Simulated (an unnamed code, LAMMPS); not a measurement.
# Site preference of C in place of Si in glassy 72SiO2-17Al2O3-6BaO-6ZnO (mol %) (116 atoms), part 2 of 3

At which site of glassy 72SiO2-17Al2O3-6BaO-6ZnO (mol %) (116 atoms) does C in place of Si cost least, and what about the site decides it?

unnamed code; Kohn-Sham DFT, PBEsol, PAW (set soft_2), plane waves.

The cell: 26 Si, 12 Al, 2 Ba, 2 Zn and 74 O. The quench rate of 50 K/ps far exceeds what a furnace or splat quench reaches. The network of bonds at the start is that of the classical potential that made the cell. The Brillouin zone is sampled at Γ only, in a cell whose shortest periodic width is 11 Å. Spin–orbit coupling is left out.

So far. Step 2 (Single point at the start): The r.m.s. force at the start is 1.3 eV/Å. Step 3 (Relaxation): The relaxation converged after 16 steps, 9.15 eV below its start, with a largest force component of 0.045 eV/Å.

**5. C on a site of Si, site Si18**

The site has 4 bonded neighbours (O4) at 1.66 Å on average, by cutoffs that count no bonds between two metal atoms or like ions. The change is made in the relaxed cell and the atoms are relaxed again, with spin allowed.

The input, input.yaml:

```yaml
crystal:
  lattice:
    - [11.0867, 0.0, 0.0]
    - [0.0, 11.0867, 0.0]
    - [0.0, 0.0, 11.0867]
  atoms:
    [... atom lines 1 to 14 left out ...]
    - { symbol: Si, position: [0.17304, 0.47414, 0.8068] }
    - { symbol: Si, position: [0.60239, 0.72727, 0.51656] }
    - { symbol: Si, position: [0.0619, 0.26555, 0.09616] }
    - { symbol: C, position: [0.72357, 0.61275, 0.03078], spin: 0.6 }
    - { symbol: Si, position: [0.20382, 0.59539, 0.57902] }
    - { symbol: Si, position: [0.70506, 0.23579, 0.34538] }
    - { symbol: Si, position: [0.89525, 0.55611, 0.22143] }
    [... atom lines 22 to 116 left out ...]
magnetization:
  spin_polarized: true
kpoints:
  mp_grid: { grid: [1, 1, 1] }
hamiltonian:
  xc: pbesol
scf:
  occupations: { method: fermi_dirac, width: 0.025 }
  lower_state_search: "off"
output:
  forces: true
  eigenvalues: true
relax:
  f_tol: 0.05
  max_steps: 90
```

Run with:

```
> dft run input.yaml --threads 4 --pin off --max-ram 8192MiB --backend cpu --events-out ev --progress --plain --runs-dir out
```

Numbers of over 12 decimals in the logs are rounded to 6 here.

The log of the run:

```text
[...]
Crystal: 116 atoms, lattice volume = 1362.721 Å³
Basis set: ecut = 420 eV, 26745 PW (Γ), exchange–correlation on 150×150×150 points (8 copies of the dense FFT grid, shifted against one another)
Bands: 432, of which v1, the nominal top of the filled ones, is band 314 counted from 1 (313 counted from 0)
Symmetry: 1 space group operations
[...]
k-points: 1
[...]
Starting moments: Σ|m| = 3 μB on 5 of 116 sites
[...]
SCF iter   1: F=—  HF=-82052.277259 eV  |F-HF|=—  |Δ(HF+E_count)|=         —  Δρ=5.88e-2 (↑5.88e-2 ↓5.87e-2)  dr2=2.08e2  dr2_m=1.01e0  M=0.338 μB ∫|m|=0.716 μB  β_m=0.30  ethr=3.10e-3  ⟨swp⟩=9.0  Hψ=4904  notcnv=0  defer=160
[...]
spin=Collinear: Kerker preconditioning applied to the charge; magnetization (m = ρ↑ − ρ↓) channel mixes plain (no charge-response kernel on spin).
SCF iter   2: F=—  HF=-82015.627456 eV  |F-HF|=—  |Δ(HF+E_count)|=    3.66e1  Δρ=3.41e-2 (↑3.41e-2 ↓3.40e-2)  dr2=8.58e1  dr2_m=6.92e-1  M=0.000 μB ∫|m|=0.373 μB  β_m=0.30  ethr=3.10e-3  ⟨swp⟩=2.0  Hψ=1606  notcnv=0  defer=212
[...]
spin=Collinear: Resta preconditioning applied to the charge; magnetization (m = ρ↑ − ρ↓) channel mixes plain (no charge-response kernel on spin).
SCF iter   3: F=—  HF=-81994.860396 eV  |F-HF|=—  |Δ(HF+E_count)|=    2.08e1  Δρ=1.80e-2 (↑1.80e-2 ↓1.68e-2)  dr2=2.10e1  dr2_m=3.74e-1  M=0.000 μB ∫|m|=0.278 μB  β_m=0.30  ethr=3.10e-3  ⟨swp⟩=3.0  Hψ=1626  notcnv=0  defer=219
SCF iter   4: F=—  HF=-81989.152726 eV  |F-HF|=—  |Δ(HF+E_count)|=    5.71e0  Δρ=8.01e-3 (↑6.88e-3 ↓8.01e-3)  dr2=3.39e0  dr2_m=2.03e-1  M=0.000 μB ∫|m|=0.236 μB  β_m=0.30  ethr=3.10e-3  ⟨swp⟩=5.0  Hψ=1919  notcnv=0  defer=218
[...]
SCF iter   8: F=—  HF=-81988.548161 eV  |F-HF|=—  |Δ(HF+E_count)|=   1.28e-2  Δρ=1.31e-3 (↑1.31e-3 ↓1.18e-3)  dr2=5.98e-3  dr2_m=1.77e-2  M=0.000 μB ∫|m|=0.071 μB  β_m=0.30  ethr=3.82e-6  ⟨swp⟩=3.0  Hψ=1453  notcnv=0  defer=228
[...]
spin-set hold released at iteration 8 (site moments contracting): the magnetisation degrees of freedom join the quasi-Newton model from the next iteration; the mixer history was flushed
SCF iter   9: F=—  HF=-81988.553749 eV  |F-HF|=—  |Δ(HF+E_count)|=   5.59e-3  Δρ=9.58e-4 (↑9.58e-4 ↓8.85e-4)  dr2=3.29e-3  dr2_m=9.76e-3  M=0.000 μB ∫|m|=0.055 μB  β_m=0.65  ethr=9.52e-7  ⟨swp⟩=2.0  Hψ=883  notcnv=0  defer=228
[...]
SCF iter  13: F=-81988.562819 eV  HF=-81988.562817 eV  |F-HF|=2.47e-6  |Δ(HF+E_count)|=   5.78e-5  Δρ=8.59e-6 (↑8.59e-6 ↓8.43e-6)  dr2=4.63e-6  dr2_m=5.56e-8  M=0.000 μB ∫|m|=0.000 μB  ethr=4.80e-9  ⟨swp⟩=17.0  Hψ=6077  notcnv=0
WARN: the starting moments were not kept: the SCF closed with an absolute magnetisation of 2.8e-4 μB, where they sum to 3 μB in size (5 sites). That is at most 0.1 of that sum. Measured as dr2_m measures the in/out step, that magnetisation stands 8.1e-9 eV from none, [...]
SCF 1 converged in 13 iterations: F = -81988.562819 eV  dr2 = 4.63e-6
[...]
relax step   1: F+E_penalty+E_count = -81988.56281935 eV  Δ(F+E_penalty+E_count) = +0.000e0 eV  max|allowed force component| = 5.955e0 eV/Å  Δτ_max = 0.0000 Å  (13 SCF iters, dr2 threshold 6.25e-5 eV, accepted)
[... from here on, the SCF cycles and remarks between the steps are left out ...]
relax step   2: F+E_penalty+E_count = -81990.82220846 eV  Δ(F+E_penalty+E_count) = -2.259e0 eV  max|allowed force component| = 4.522e0 eV/Å  Δτ_max = 0.1994 Å  (7 SCF iters, dr2 threshold 1.00e-4 eV, accepted)
relax step   3: F+E_penalty+E_count = -81991.89122406 eV  Δ(F+E_penalty+E_count) = -1.069e0 eV  max|allowed force component| = 4.324e0 eV/Å  Δτ_max = 0.1949 Å  (7 SCF iters, dr2 threshold 1.00e-4 eV, accepted)
relax step   4: F+E_penalty+E_count = -81992.56057918 eV  Δ(F+E_penalty+E_count) = -6.694e-1 eV  max|allowed force component| = 1.394e0 eV/Å  Δτ_max = 0.2000 Å  (7 SCF iters, dr2 threshold 1.00e-4 eV, accepted)
relax step   5: F+E_penalty+E_count = -81992.91134463 eV  Δ(F+E_penalty+E_count) = -3.508e-1 eV  max|allowed force component| = 1.675e0 eV/Å  Δτ_max = 0.1946 Å  (7 SCF iters, dr2 threshold 1.00e-4 eV, accepted)
relax step   6: F+E_penalty+E_count = -81993.21072691 eV  Δ(F+E_penalty+E_count) = -2.994e-1 eV  max|allowed force component| = 1.015e0 eV/Å  Δτ_max = 0.2000 Å  (7 SCF iters, dr2 threshold 1.00e-4 eV, accepted)
relax step   7: F+E_penalty+E_count = -81993.29661094 eV  Δ(F+E_penalty+E_count) = -8.588e-2 eV  max|allowed force component| = 3.826e-1 eV/Å  Δτ_max = 0.0798 Å  (5 SCF iters, dr2 threshold 1.00e-4 eV, accepted)
relax step   8: F+E_penalty+E_count = -81993.44143822 eV  Δ(F+E_penalty+E_count) = -1.448e-1 eV  max|allowed force component| = 4.054e-1 eV/Å  Δτ_max = 0.2000 Å  (8 SCF iters, dr2 threshold 2.08e-5 eV, accepted)
relax step   9: F+E_penalty+E_count = -81993.47320142 eV  Δ(F+E_penalty+E_count) = -3.176e-2 eV  max|allowed force component| = 2.524e-1 eV/Å  Δτ_max = 0.0383 Å  (5 SCF iters, dr2 threshold 2.34e-5 eV, accepted)
relax step  10: F+E_penalty+E_count = -81993.50738970 eV  Δ(F+E_penalty+E_count) = -3.419e-2 eV  max|allowed force component| = 1.657e-1 eV/Å  Δτ_max = 0.0989 Å  (6 SCF iters, dr2 threshold 2.47e-5 eV, accepted)
relax step  11: F+E_penalty+E_count = -81993.50034445 eV  Δ(F+E_penalty+E_count) = +7.045e-3 eV  max|allowed force component| = 2.236e-1 eV/Å  Δτ_max = 0.2000 Å  (8 SCF iters, dr2 threshold 1.06e-5 eV, rejected (line search))
relax step  12: F+E_penalty+E_count = -81993.53146043 eV  Δ(F+E_penalty+E_count) = -2.407e-2 eV  max|allowed force component| = 1.488e-1 eV/Å  Δτ_max = 0.0976 Å  (10 SCF iters, accepted)
relax step  13: F+E_penalty+E_count = -81993.52725182 eV  Δ(F+E_penalty+E_count) = +4.209e-3 eV  max|allowed force component| = 1.237e-1 eV/Å  Δτ_max = 0.1000 Å  (7 SCF iters, dr2 threshold 9.54e-6 eV, rejected (line search))
relax step  14: F+E_penalty+E_count = -81993.53886384 eV  Δ(F+E_penalty+E_count) = -7.403e-3 eV  max|allowed force component| = 5.597e-2 eV/Å  Δτ_max = 0.0486 Å  (9 SCF iters, accepted)
relax step  15: F+E_penalty+E_count = -81993.54167736 eV  Δ(F+E_penalty+E_count) = -2.814e-3 eV  max|allowed force component| = 5.489e-2 eV/Å  Δτ_max = 0.0500 Å  (9 SCF iters, accepted)
relax step  16: F+E_penalty+E_count = -81993.54284202 eV  Δ(F+E_penalty+E_count) = -1.165e-3 eV  max|allowed force component| = 2.426e-2 eV/Å  Δτ_max = 0.0113 Å  (7 SCF iters, accepted)
SCF converged after 7 iterations
Magnetization: 0.0000 μB (314.0000 up, 314.0000 down)
Absolute magnetization: 0.0000 μB (∫|ρ↑−ρ↓|, with the PAW one-centre terms)
[...]
Per-site moments (μB) at R_I (Å): [(1.06090216754887e-9, 0.657278), (9.323075038739708e-10, 0.670606), (-1.6945970324640614e-10, 0.661906), (8.550890328166396e-10, 0.651470), (-2.806623238095962e-8, 0.665497), [...]
Free energy (F): -81993.542842 eV
[...]
Internal energy: -81993.542842 eV  (E = F + TS)
E sigma→0 (E₀):  -81993.542842 eV
Fermi energy:    6.829471 eV
[...]
Σ components = -81993.542842   (vs F -81993.542842, Δ=0.00e0)
--- Forces (eV/Å), atoms counted from 1 ---
  atom   1  Si     0.00229517    -0.00949949    -0.00972769
  atom   2  Si     0.00150622     0.00310099    -0.01494119
  atom   3  Si     0.00771820    -0.00560283     0.00707749
  atom   4  Si    -0.00402306     0.01261910    -0.00003477
[...]
atom 116  O     -0.00030170     0.00450531     0.00160803
  max |Σ_I F_I| component: 1.68e-4 eV/Å
--- Band table (eV) ---
[...]
--- Relaxed structure (16 steps of the walk, 14 accepted, 0 SCFs on fresh bases) ---
  F+E_penalty+E_count = -81993.54284202 eV   max|allowed force component| = 2.426e-2 eV/Å
  atoms:
    - { symbol: Si, position: [0.405172, 0.893794, 0.761711] }
    - { symbol: Si, position: [0.379032, 0.490992, 0.975815] }
    - { symbol: Si, position: [0.720568, 0.940467, 0.641928] }
    - { symbol: Si, position: [0.282217, 0.755439, 0.042967] }
[...]
- { symbol: O, position: [0.058697, 0.575793, 0.576045] }
```

It took 5.4 min on 4 threads of Intel Xeon Platinum 8488C (Sapphire Rapids), shared host; peak memory 3.4 GiB; 21 min of CPU time.

The program notes that starting moments were not kept.

The relaxation converged after 16 steps, 4.98 eV below its start, with a largest force component of 0.024 eV/Å.

A closer look about the C atom, after relaxation: 10 atoms, nearest first, numbered in the order of the input, with positions taken from that point.

| atom | x | y | z | distance (Å) | bonds |
| --- | --- | --- | --- | --- | --- |
| C18 | 0.00 | 0.00 | 0.00 | 0.00 | 3 |
| O81 | -0.56 | 0.90 | -0.63 | 1.23 | 2 |
| O69 | -0.67 | -0.78 | 0.82 | 1.32 | 2 |
| O103 | 1.32 | -0.20 | -0.06 | 1.33 | 2 |
| Si8 | 0.09 | -2.17 | 1.41 | 2.59 | 4 |
| O83 | -0.70 | -0.83 | -2.46 | 2.69 | 3 |
| O43 | 1.00 | 0.95 | 2.51 | 2.86 | 2 |
| Si5 | 2.49 | -1.23 | -0.72 | 2.87 | 4 |
| Al38 | -1.84 | 0.70 | -2.12 | 2.89 | 5 |
| O72 | 0.32 | -3.04 | 0.11 | 3.06 | 2 |

The column of bonds counts only the pairs O-Si within 2.12 Å, O-Al within 2.33 Å, O-Ba within 3.38 Å, O-Zn within 2.23 Å, O-C within 1.73 Å; other neighbours, such as metal atoms beside each other in a compound, aren't counted, and periodic images can show an atom twice.

The largest move is 0.58 Å, by C18.

**6. C on a site of Si, site Si17**

The site has 4 bonded neighbours (O4) at 1.63 Å on average. 

Input and log are left out; they have the form of those shown for this kind of step.

Wall time 7.3 min (4 threads of Intel Xeon Platinum 8488C (Sapphire Rapids), shared host); peak memory 3.4 GiB; 28 min of CPU time.

The relaxation converged after 23 steps, 3.65 eV below its start, with a largest force component of 0.042 eV/Å.

Local excerpt of 15 atoms (numbers count through the whole input) about the C atom, after relaxation; x, y, z are measured from there.

| atom | x | y | z | distance (Å) | bonds |
| --- | --- | --- | --- | --- | --- |
| C17 | 0.00 | 0.00 | 0.00 | 0.00 | 4 |
| O110 | -0.30 | 0.30 | 1.26 | 1.32 | 3 |
| O50 | 1.37 | -0.09 | -0.15 | 1.38 | 4 |
| O86 | -0.61 | -1.10 | -0.58 | 1.38 | 3 |
| O95 | -0.42 | 1.18 | -0.85 | 1.52 | 2 |
| Si14 | -1.59 | -2.43 | -0.35 | 2.93 | 4 |
| Al36 | 2.65 | -1.22 | 0.51 | 2.96 | 4 |
| Al33 | -0.77 | 0.11 | 2.91 | 3.02 | 4 |
| Si5 | -1.16 | 2.39 | -1.65 | 3.13 | 4 |
| O101 | 1.79 | -2.55 | 1.22 | 3.34 | 2 |
| Ba39 | 1.66 | -0.91 | -2.81 | 3.39 | 11 |
| O67 | -2.43 | 1.99 | 1.29 | 3.39 | 2 |
| O61 | -2.64 | -2.01 | 0.84 | 3.42 | 2 |
| O72 | -3.30 | 0.56 | -0.86 | 3.46 | 2 |
| Ba40 | 1.59 | 2.54 | 1.74 | 3.47 | 9 |

The column of bonds counts only the pairs O-Si within 2.12 Å, O-Al within 2.33 Å, O-Ba within 3.43 Å, O-Zn within 2.20 Å, O-C within 1.73 Å; other neighbours, such as metal atoms beside each other in a compound, aren't counted, and periodic images can show an atom twice.

The largest move is 1.16 Å, by O105.

**7. C on a site of Si, site Si1**

The site has 4 bonded neighbours (O4) at 1.62 Å on average. 

Input and log are left out; they have the form of those shown for this kind of step.

Elapsed: 3.7 min, on 4 threads of Intel Xeon Platinum 8488C (Sapphire Rapids), shared host; peak memory 3.4 GiB.

The relaxation converged after 11 steps, 3.37 eV below its start, with a largest force component of 0.046 eV/Å.

(Continued in part 3 of 3.)

[Logs are printed without paths, hosts, clocks, repeated set-up lines and the standing remarks that a program may print on its own settings, such as how far it seeks lower states.]

[Hosts, paths, dates, database ids (printed as entryN), source tags and the programs' standing remarks are cut or masked in the printed files.]
